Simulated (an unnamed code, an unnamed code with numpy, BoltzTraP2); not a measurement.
# Band extrema and thermoelectric coefficients of NaCuH2 (invented, alpha-NaFeO2 type), part 2 of 2

Aim: where do the bands of NaCuH2 (invented, alpha-NaFeO2 type) have their extrema, how heavy are electrons and holes, and what Seebeck coefficient follows?

unnamed code; DFT PBE, scalar-relativistic, plane waves, PAW.

So far. Step 6 (Band mesh and path): On this path the gap is indirect, 1.21 eV, with the valence top between Γ and S0 and the conduction bottom at S0. The least direct gap is 1.58 eV. Step 9 (Effective masses): The refined gap is 1.197 eV, 46 meV under the value on the ground-state mesh, which misses an extremum.

## 10. Transport from the interpolated bands

Boltzmann transport with one relaxation time: doping only moves the chemical potential, and τ drops out of the Seebeck and Hall coefficients.

This step: DFT PBE, scalar-relativistic, plane waves, PAW (unnamed code with numpy post-processing).

This step gave:

* hole density-of-states mass at 300 K: 3.41 m_e, all valleys
* electron density-of-states mass at 300 K: 3.58 m_e, all valleys; rough where light
* gap used: 1.197 eV

Rigid bands, constant relaxation time; rows that the mesh does not resolve are left out; y agrees with x. Transport, by row, the first 40 of 48 rows:

| T (K) | doping (cm^-3, + holes) | mu - E_VBM (eV) | S x (uV/K) | S z (uV/K) | sigma/tau x (1/(Ω m s)) | sigma/tau z (1/(Ω m s)) | kappa_e/tau x (W/(m K s)) | kappa_e/tau z (W/(m K s)) | S² sigma/tau x (W/(m K² s)) | S² sigma/tau z (W/(m K² s)) | R_H, B along z (cm³/C) | Lorenz number (1e-8 V²/K²) | conductivity mass (m_e) | minority/majority carriers | mean S with tau ~ 1/DOS (uV/K) |
| --- | --- | --- | --- | --- | --- | --- | --- | --- | --- | --- | --- | --- | --- | --- | --- |
| 300 | -1.00e21 | 1.3 | -80.7 | -102.1 | 8.36e19 | 2.50e19 | 5.23e14 | 1.63e14 | 5.44e11 | 2.60e11 | -0.00421 | 2.1 | 0.44 | 2.30e-23 | -61.6 |
| 300 | -3.00e20 | 1.228 | -163.4 | -193.2 | 2.64e19 | 6.33e18 | 1.42e14 | 3.80e13 | 7.04e11 | 2.36e11 | -0.0147 | 1.82 | 0.429 | 1.20e-21 | -143 |
| 300 | -1.00e20 | 1.189 | -253.2 | -286.2 | 8.87e18 | 1.95e18 | 4.46e13 | 1.14e13 | 5.69e11 | 1.60e11 | -0.0451 | 1.7 | 0.429 | 1.70e-20 | -230.9 |
| 300 | -3.00e19 | 1.154 | -355.4 | -389.8 | 2.67e18 | 5.67e17 | 1.31e13 | 3.27e12 | 3.37e11 | 8.61e10 | -0.152 | 1.66 | 0.43 | 2.20e-19 | -332 |
| 300 | -1.00e19 | 1.124 | -449.6 | -484.5 | 8.90e17 | 1.87e17 | 4.32e12 | 1.08e12 | 1.80e11 | 4.39e10 | -0.458 | 1.65 | 0.43 | 2.10e-18 | -425.8 |
| 300 | -3.00e18 | 1.093 | -553.2 | -588.3 | 2.67e17 | 5.59e16 | 1.29e12 | 3.22e11 | 8.17e10 | 1.94e10 | -1.53 | 1.64 | 0.43 | 2.30e-17 | -529.3 |
| 300 | -1.00e18 | 1.064 | -647.9 | -682.9 | 8.90e16 | 1.86e16 | 4.31e11 | 1.07e11 | 3.74e10 | 8.69e9 | -4.59 | 1.64 | 0.43 | 2.10e-16 | -623.9 |
| 300 | -1.00e17 | 1.005 | -846.3 | -881.4 | 8.90e15 | 1.86e15 | 4.31e10 | 1.07e10 | 6.37e9 | 1.45e9 | -45.9 | 1.64 | 0.43 | 2.10e-14 | -822.3 |
| 300 | 1.00e17 | 0.1904 | 865.3 | 870.1 | 4.49e15 | 2.30e15 | 2.63e10 | 1.43e10 | 3.36e9 | 1.74e9 | 44.4 | 1.97 | 0.749 | 2.10e-14 | 805.2 |
| 300 | 1.00e18 | 0.1309 | 666.9 | 671.7 | 4.49e16 | 2.30e16 | 2.63e11 | 1.43e11 | 2.00e10 | 1.04e10 | 4.44 | 1.97 | 0.749 | 2.10e-16 | 606.8 |
| 300 | 3.00e18 | 0.1024 | 572.4 | 577.2 | 1.35e17 | 6.90e16 | 7.89e11 | 4.30e11 | 4.42e10 | 2.30e10 | 1.48 | 1.98 | 0.749 | 2.30e-17 | 512.3 |
| 300 | 1.00e19 | 0.0709 | 469 | 473.8 | 4.49e17 | 2.30e17 | 2.63e12 | 1.44e12 | 9.88e10 | 5.17e10 | 0.443 | 1.98 | 0.749 | 2.10e-18 | 409 |
| 300 | 3.00e19 | 0.0416 | 375.4 | 380.3 | 1.34e18 | 6.90e17 | 7.92e12 | 4.32e12 | 1.90e11 | 9.98e10 | 0.147 | 1.99 | 0.75 | 2.20e-19 | 315.6 |
| 300 | 1.00e20 | 0.0072 | 275.4 | 280.6 | 4.46e18 | 2.29e18 | 2.67e13 | 1.46e13 | 3.38e11 | 1.81e11 | 0.0437 | 2.02 | 0.754 | 1.80e-20 | 216.3 |
| 300 | 3.00e20 | -0.03 | 190.9 | 196.9 | 1.32e19 | 6.82e18 | 8.14e13 | 4.49e13 | 4.79e11 | 2.64e11 | 0.0141 | 2.09 | 0.766 | 1.40e-21 | 132.9 |
| 300 | 1.00e21 | -0.0869 | 116.2 | 124.2 | 4.15e19 | 2.22e19 | 2.72e14 | 1.53e14 | 5.59e11 | 3.42e11 | 0.00382 | 2.21 | 0.804 | 4.60e-23 | 59.4 |
| 600 | -1.00e21 | 1.281 | -138.8 | -168.4 | 7.86e19 | 2.62e19 | 8.47e14 | 3.17e14 | 1.51e12 | 7.43e11 | -0.00403 | 1.83 | 0.461 | 9.80e-12 | -110.5 |
| 600 | -3.00e20 | 1.189 | -233.5 | -267.2 | 2.47e19 | 7.30e18 | 2.43e14 | 8.47e13 | 1.35e12 | 5.21e11 | -0.014 | 1.68 | 0.448 | 2.00e-10 | -205.6 |
| 600 | -1.00e20 | 1.123 | -326 | -361.1 | 8.32e18 | 2.36e18 | 7.95e13 | 2.71e13 | 8.84e11 | 3.08e11 | -0.0427 | 1.63 | 0.445 | 2.10e-9 | -297.9 |
| 600 | -3.00e19 | 1.058 | -429 | -464.6 | 2.51e18 | 7.01e17 | 2.37e13 | 7.99e12 | 4.61e11 | 1.51e11 | -0.143 | 1.61 | 0.444 | 2.40e-8 | -400.9 |
| 600 | -1.00e19 | 1 | -523.4 | -559.2 | 8.36e17 | 2.33e17 | 7.87e12 | 2.65e12 | 2.29e11 | 7.28e10 | -0.429 | 1.61 | 0.444 | 2.20e-7 | -495.3 |
| 600 | -3.00e18 | 0.9378 | -627.1 | -663 | 2.51e17 | 6.98e16 | 2.36e12 | 7.95e11 | 9.87e10 | 3.07e10 | -1.43 | 1.61 | 0.444 | 2.50e-6 | -599 |
| 600 | -1.00e18 | 0.8809 | -721.7 | -757.6 | 8.36e16 | 2.32e16 | 7.89e11 | 2.66e11 | 4.36e10 | 1.33e10 | -4.3 | 1.61 | 0.444 | 2.30e-5 | -693.6 |
| 600 | -1.00e17 | 0.762 | -917.4 | -950.8 | 8.39e15 | 2.34e15 | 1.10e11 | 4.41e10 | 7.06e9 | 2.11e9 | -42.8 | 2.3 | 0.443 | 0.0022 | -890.1 |
| 600 | 1.00e17 | 0.4467 | 957.7 | 972.1 | 3.97e15 | 2.16e15 | 1.07e11 | 4.22e10 | 3.64e9 | 2.04e9 | 37.1 | 4.24 | 0.838 | 0.0022 | 886.3 |
| 600 | 1.00e18 | 0.3277 | 770.8 | 779.8 | 3.94e16 | 2.15e16 | 4.22e11 | 2.33e11 | 2.34e10 | 1.31e10 | 3.8 | 1.79 | 0.842 | 2.30e-5 | 702.9 |
| 600 | 3.00e18 | 0.2709 | 676.3 | 685.2 | 1.18e17 | 6.45e16 | 1.25e12 | 6.94e11 | 5.41e10 | 3.03e10 | 1.27 | 1.77 | 0.842 | 2.50e-6 | 608.4 |
| 600 | 1.00e19 | 0.2085 | 572.7 | 581.6 | 3.94e17 | 2.15e17 | 4.15e12 | 2.31e12 | 1.29e11 | 7.27e10 | 0.38 | 1.76 | 0.842 | 2.20e-7 | 504.9 |
| 600 | 3.00e19 | 0.1512 | 478.4 | 487.3 | 1.18e18 | 6.45e17 | 1.24e13 | 6.92e12 | 2.70e11 | 1.53e11 | 0.126 | 1.76 | 0.843 | 2.50e-8 | 410.7 |
| 600 | 1.00e20 | 0.0872 | 375.9 | 384.8 | 3.92e18 | 2.14e18 | 4.14e13 | 2.30e13 | 5.54e11 | 3.17e11 | 0.0376 | 1.77 | 0.847 | 2.20e-9 | 308.8 |
| 600 | 3.00e20 | 0.0255 | 284.8 | 293.6 | 1.16e19 | 6.39e18 | 1.23e14 | 6.81e13 | 9.41e11 | 5.51e11 | 0.0122 | 1.77 | 0.857 | 2.20e-10 | 219.1 |
| 600 | 1.00e21 | -0.0523 | 191.6 | 199.7 | 3.70e19 | 2.08e19 | 3.94e14 | 2.17e14 | 1.36e12 | 8.30e11 | 0.0034 | 1.77 | 0.892 | 1.50e-11 | 131.9 |
| 900 | -1.00e21 | 1.25 | -177.4 | -210.6 | 7.31e19 | 2.71e19 | 1.07e15 | 4.56e14 | 2.30e12 | 1.20e12 | -0.00384 | 1.66 | 0.488 | 1.20e-7 | -148.9 |
| 900 | -3.00e20 | 1.131 | -276 | -311.6 | 2.28e19 | 7.82e18 | 3.15e14 | 1.29e14 | 1.74e12 | 7.60e11 | -0.0134 | 1.58 | 0.474 | 1.80e-6 | -246.5 |
| 900 | -1.00e20 | 1.039 | -369.3 | -405.7 | 7.70e18 | 2.57e18 | 1.04e14 | 4.23e13 | 1.05e12 | 4.23e11 | -0.0405 | 1.55 | 0.47 | 1.80e-5 | -339.5 |
| 900 | -3.00e19 | 0.9431 | -472.4 | -509 | 2.32e18 | 7.68e17 | 3.18e13 | 1.29e13 | 5.18e11 | 1.99e11 | -0.136 | 1.57 | 0.469 | 2.10e-4 | -442.7 |
| 900 | -1.00e19 | 0.8573 | -565.5 | -601.1 | 7.76e17 | 2.56e17 | 1.22e13 | 5.24e12 | 2.48e11 | 9.26e10 | -0.406 | 1.82 | 0.468 | 0.0019 | -536.3 |
| 900 | -3.00e18 | 0.7651 | -653.4 | -678.6 | 2.39e17 | 7.94e16 | 9.00e12 | 4.69e12 | 1.02e11 | 3.66e10 | -1.3 | 4.52 | 0.464 | 0.02 | -629.9 |
| 900 | -1.00e18 | 0.69 | -649.3 | -616.3 | 9.58e16 | 3.29e16 | 1.58e13 | 8.72e12 | 4.04e10 | 1.25e10 | -3.03 | 19.9 | - | 0.14 | -659.9 |
| 900 | -1.00e17 | 0.6229 | -371.3 | -192.2 | 5.15e16 | 2.02e16 | 2.76e13 | 1.37e13 | 7.10e9 | 7.44e8 | -3.95 | 62.2 | - | 0.8 | -496.7 |

Mean of the diagonal. Table of Seebeck coefficient by p-type doping:

| p-type doping (cm^-3) | 300 K (μV/K) | 600 K (μV/K) | 900 K (μV/K) |
| --- | --- | --- | --- |
| 1.0e17 | 867 | 962 | -153 |
| 1.0e18 | 668 | 774 | 443 |
| 3.0e18 | 574 | 679 | 662 |
| 1.0e19 | 471 | 576 | 619 |
| 3.0e19 | 377 | 481 | 530 |
| 1.0e20 | 277 | 379 | 428 |
| 3.0e20 | 193 | 288 | 334 |
| 1.0e21 | 119 | 194 | 234 |

The density of states has structure finer than the step of the table below, so its rows give means over 0.1 eV, whole bins alone (the curve runs from -1.5 to 2.68 eV). Peaks (eV: height): -0.48: 2.17, -0.20: 2.12.

Table of density of states by energy, zero at the valence-band maximum; means over each step:

energy (eV), density of states (states/eV/cell) and a bar:
```
     -1.4       1.17 ##################
     -1.3       1.02 ###############
     -1.2       0.89 #############
     -1.1       0.80 ############
     -1.0       0.77 ############
     -0.9       0.75 ###########
     -0.8       0.78 ############
     -0.7       0.84 #############
     -0.6       1.13 #################
     -0.5       1.99 ##############################
     -0.4       1.93 #############################
     -0.3       1.67 #########################
     -0.2       1.77 ###########################
     -0.1       0.75 ###########
      0.0       0.13 ##
      0.1       0.00 
      0.2       0.00 
      0.3       0.00 
      0.4       0.00 
      0.5       0.00 
      0.6       0.00 
      0.7       0.00 
      0.8       0.00 
      0.9       0.00 
      1.0       0.00 
      1.1       0.00 
      1.2       0.15 ##
      1.3       0.49 #######
      1.4       0.69 ##########
      1.5       0.95 ##############
      1.6       0.98 ###############
      1.7       0.92 ##############
      1.8       0.91 ##############
      1.9       0.96 ##############
      2.0       0.98 ###############
      2.1       1.01 ###############
      2.2       1.07 ################
      2.3       1.18 ##################
      2.4       1.19 ##################
      2.5       1.19 ##################
      2.6       1.25 ###################
```

The hot, lightly doped rows show conduction by both carriers. Its onset is set by the gap, which a semilocal level does not get right.

Settings: bands on 18×18×18 points, 3240 star functions (5 a point), sums on 120×120×120; no shift of the gap.

The thermal density-of-states mass of electrons, 3.6 mₑ, differs from 3.1 mₑ from the curvature and the valley count: further valleys within a few kT add their states.

## 11. The same bands in BoltzTraP2

BoltzTraP2 reads the same dense bands, as an independent check.

This step: DFT PBE, scalar-relativistic, plane waves, PAW; rigid bands, constant relaxation time (BoltzTraP2 26.3.1).

The run is started by

```console
btp2 -vv -n 2 interpolate -m 10 -e -0.1 -E 0.1 boltztrap.boltztrap
btp2 -vv -n 2 integrate interpolation.bt2 200:900:200
```

Elapsed: 8.2 s, on 2 threads of Arm Neoverse V2, shared host; peak memory 0.64 GiB.

Resolved: 1.6 or more steps of the interpolation mesh to the thermal or Fermi wavevector, and some 400 points in the thermal shell; interpolated between the rows of .condtens and .halltens to the stated doping; y agrees with x. Transport, by row, the first 40 of 48 rows:

| T (K) | doping (cm^-3, + holes) | mu - E_VBM (eV) | S x (uV/K) | S z (uV/K) | sigma/tau x (1/(Ω m s)) | sigma/tau z (1/(Ω m s)) | kappa_e/tau x (W/(m K s)) | kappa_e/tau z (W/(m K s)) | R_H xyz, B along z (cm³/C) | resolved by the mesh |
| --- | --- | --- | --- | --- | --- | --- | --- | --- | --- | --- |
| 200 | -1.00e21 | 1.302 | -57.7 | -71.9 | 8.38e19 | 2.46e19 | 3.84e14 | 1.11e14 | -0.00426 | no |
| 200 | -3.00e20 | 1.236 | -127.5 | -153.3 | 2.69e19 | 5.84e18 | 1.01e14 | 2.42e13 | -0.0148 | no |
| 200 | -1.00e20 | 1.204 | -212.8 | -244.6 | 8.96e18 | 1.71e18 | 3.14e13 | 6.79e12 | -0.0468 | no |
| 200 | -3.00e19 | 1.179 | -313.6 | -348.3 | 2.68e18 | 4.83e17 | 9.06e12 | 1.89e12 | -0.16 | no |
| 200 | -1.00e19 | 1.159 | -407.5 | -443.1 | 8.92e17 | 1.58e17 | 2.99e12 | 6.17e11 | -0.484 | no |
| 200 | -1.00e18 | 1.118 | -605.5 | -641.5 | 8.92e16 | 1.56e16 | 2.97e11 | 6.08e10 | -4.86 | no |
| 200 | 1.00e18 | 0.0752 | 607.9 | 609.8 | 4.61e16 | 2.32e16 | 1.75e11 | 9.14e10 | 4.71 | yes |
| 200 | 1.00e19 | 0.0349 | 410.3 | 412.4 | 4.61e17 | 2.32e17 | 1.76e12 | 9.20e11 | 0.47 | yes |
| 200 | 3.00e19 | 0.0147 | 317.2 | 319.7 | 1.38e18 | 6.94e17 | 5.34e12 | 2.79e12 | 0.156 | yes |
| 200 | 1.00e20 | -0.0104 | 219.6 | 222.7 | 4.58e18 | 2.31e18 | 1.83e13 | 9.52e12 | 0.046 | yes |
| 200 | 3.00e20 | -0.0409 | 141.4 | 145 | 1.35e19 | 6.88e18 | 5.73e13 | 3.00e13 | 0.0147 | no |
| 200 | 1.00e21 | -0.0938 | 80.7 | 84.7 | 4.28e19 | 2.24e19 | 1.94e14 | 1.07e14 | 0.00391 | yes |
| 400 | -1.00e21 | 1.295 | -102.9 | -128.2 | 8.21e19 | 2.54e19 | 6.47e14 | 2.14e14 | -0.00415 | yes |
| 400 | -3.00e20 | 1.218 | -191.7 | -223.7 | 2.59e19 | 6.69e18 | 1.79e14 | 5.29e13 | -0.0145 | yes |
| 400 | -1.00e20 | 1.17 | -282.9 | -317.4 | 8.71e18 | 2.11e18 | 5.72e13 | 1.63e13 | -0.0443 | yes |
| 400 | -3.00e19 | 1.125 | -385.6 | -421 | 2.62e18 | 6.19e17 | 1.69e13 | 4.75e12 | -0.149 | yes |
| 400 | -1.00e19 | 1.086 | -480 | -515.7 | 8.73e17 | 2.05e17 | 5.60e12 | 1.57e12 | -0.447 | yes |
| 400 | -1.00e18 | 1.006 | -678.2 | -714 | 8.74e16 | 2.04e16 | 5.57e11 | 1.56e11 | -4.48 | yes |
| 400 | 1.00e18 | 0.1926 | 710.1 | 718.1 | 4.31e16 | 2.25e16 | 3.33e11 | 1.87e11 | 4.23 | yes |
| 400 | 1.00e19 | 0.1129 | 512.1 | 520.1 | 4.30e17 | 2.25e17 | 3.34e12 | 1.88e12 | 0.423 | yes |
| 400 | 3.00e19 | 0.0743 | 418.2 | 426.2 | 1.29e18 | 6.74e17 | 1.00e13 | 5.63e12 | 0.141 | yes |
| 400 | 1.00e20 | 0.0302 | 317.1 | 325.3 | 4.27e18 | 2.24e18 | 3.35e13 | 1.88e13 | 0.0417 | yes |
| 400 | 3.00e20 | -0.0148 | 229.5 | 238.2 | 1.26e19 | 6.68e18 | 1.01e14 | 5.67e13 | 0.0135 | yes |
| 400 | 1.00e21 | -0.0775 | 146.5 | 156.1 | 3.99e19 | 2.18e19 | 3.27e14 | 1.86e14 | 0.00371 | yes |
| 600 | -1.00e21 | 1.281 | -138.7 | -168.7 | 7.86e19 | 2.62e19 | 8.47e14 | 3.16e14 | -0.00403 | yes |
| 600 | -3.00e20 | 1.189 | -233.4 | -267.6 | 2.47e19 | 7.28e18 | 2.44e14 | 8.44e13 | -0.014 | yes |
| 600 | -1.00e20 | 1.123 | -325.9 | -361.5 | 8.32e18 | 2.36e18 | 7.95e13 | 2.70e13 | -0.0427 | yes |
| 600 | -3.00e19 | 1.058 | -428.9 | -465.1 | 2.51e18 | 6.98e17 | 2.36e13 | 7.96e12 | -0.143 | yes |
| 600 | -1.00e19 | 1 | -523.4 | -559.7 | 8.36e17 | 2.32e17 | 7.86e12 | 2.64e12 | -0.43 | yes |
| 600 | -1.00e18 | 0.8809 | -721.6 | -758 | 8.36e16 | 2.32e16 | 7.83e11 | 2.62e11 | -4.3 | yes |
| 600 | 1.00e18 | 0.3278 | 770.6 | 779.8 | 3.94e16 | 2.14e16 | 4.17e11 | 2.31e11 | 3.81 | yes |
| 600 | 1.00e19 | 0.2085 | 572.5 | 581.6 | 3.94e17 | 2.14e17 | 4.16e12 | 2.31e12 | 0.381 | yes |
| 600 | 3.00e19 | 0.1512 | 478.2 | 487.3 | 1.18e18 | 6.43e17 | 1.25e13 | 6.92e12 | 0.127 | yes |
| 600 | 1.00e20 | 0.0872 | 375.8 | 384.9 | 3.91e18 | 2.14e18 | 4.14e13 | 2.30e13 | 0.0377 | yes |
| 600 | 3.00e20 | 0.0255 | 284.7 | 293.6 | 1.16e19 | 6.37e18 | 1.23e14 | 6.82e13 | 0.0123 | yes |
| 600 | 1.00e21 | -0.0523 | 191.7 | 199.8 | 3.69e19 | 2.08e19 | 3.94e14 | 2.17e14 | 0.00341 | yes |
| 800 | -1.00e21 | 1.262 | -166 | -198.5 | 7.49e19 | 2.68e19 | 1.00e15 | 4.11e14 | -0.00391 | yes |
| 800 | -3.00e20 | 1.152 | -263.6 | -299.1 | 2.34e19 | 7.67e18 | 2.94e14 | 1.15e14 | -0.0136 | yes |
| 800 | -1.00e20 | 1.069 | -356.7 | -393.1 | 7.90e18 | 2.51e18 | 9.69e13 | 3.73e13 | -0.0412 | yes |
| 800 | -3.00e19 | 0.9831 | -459.9 | -496.7 | 2.38e18 | 7.49e17 | 2.90e13 | 1.11e13 | -0.138 | yes |

Where its mesh resolves the carriers it lies within 1 µV/K of the own sums, in the mean over directions.

## 12. Summary of results

```json
{"gap": "1.197 eV, indirect", "valence-band maximum": "Γ–S0 at 0.75", "conduction-band minimum": "k = (0, -0.65, -0.35)", "electron masses (mₑ)": "0.256, 0.384, 8.09", "electron valleys": "6", "hole masses (mₑ)": "0.401, 0.583, 4.17", "hole valleys": "6", "Seebeck coefficient at 300 K, n-type 1e19 cm⁻³ (x, y, z)": "-450, -450, -484 µV/K", "Seebeck coefficient at 300 K, p-type 1e19 cm⁻³ (x, y, z)": "469, 469, 474 µV/K"}
```

What this shows: NaCuH2 (invented, alpha-NaFeO2 type) has an indirect gap of 1.20 eV at this level, from Γ–S0 at 0.75 to k = (0, -0.65, -0.35), with conductivity masses of 0.45 mₑ (from the curvature) for electrons and 0.68 mₑ for holes. The conduction valley is strongly anisotropic: its heaviest mass is 32 times its lightest. A second conduction valley lies only 0.015 eV higher, about kT at 300 K or less and within the error of the functional, so it shares the electrons and the place of the minimum is not settled. At 1e20 cm⁻³ and 300 K the power factor over τ is larger for electrons, by a factor of 1.5; equal relaxation times are assumed, which favours heavy bands. At low doping and high temperature, carriers excited across this gap cut the Seebeck coefficient and raise the Lorenz number. BoltzTraP2 and the finer own interpolation differ by 0 µV/K in the median over 12 shared points, 0 at most. Between 1e17 and 1e18 cm⁻³ the Seebeck coefficient of holes falls by 198 µV/K, the (k/e) ln 10 = 198 µV/K a decade of a non-degenerate gas. Semilocal functionals usually give gaps that are too small, and light masses that are too light along with them. The structure was built on a prototype and is not known to exist; its stability against other structures was not tested. A zone-centre mode is imaginary: this structure is unstable and would distort. An elastic constant combination is negative: this structure is mechanically unstable.

[Launcher and loader lines and one remark on files are left out of these logs.]

[Logs are printed without paths, hosts, clocks, repeated set-up lines and the standing remarks that a program may print on its own settings, such as how far it seeks lower states.]

[Hosts, paths, dates, database ids (printed as entryN), source tags and the programs' standing remarks are cut or masked in the printed files.]
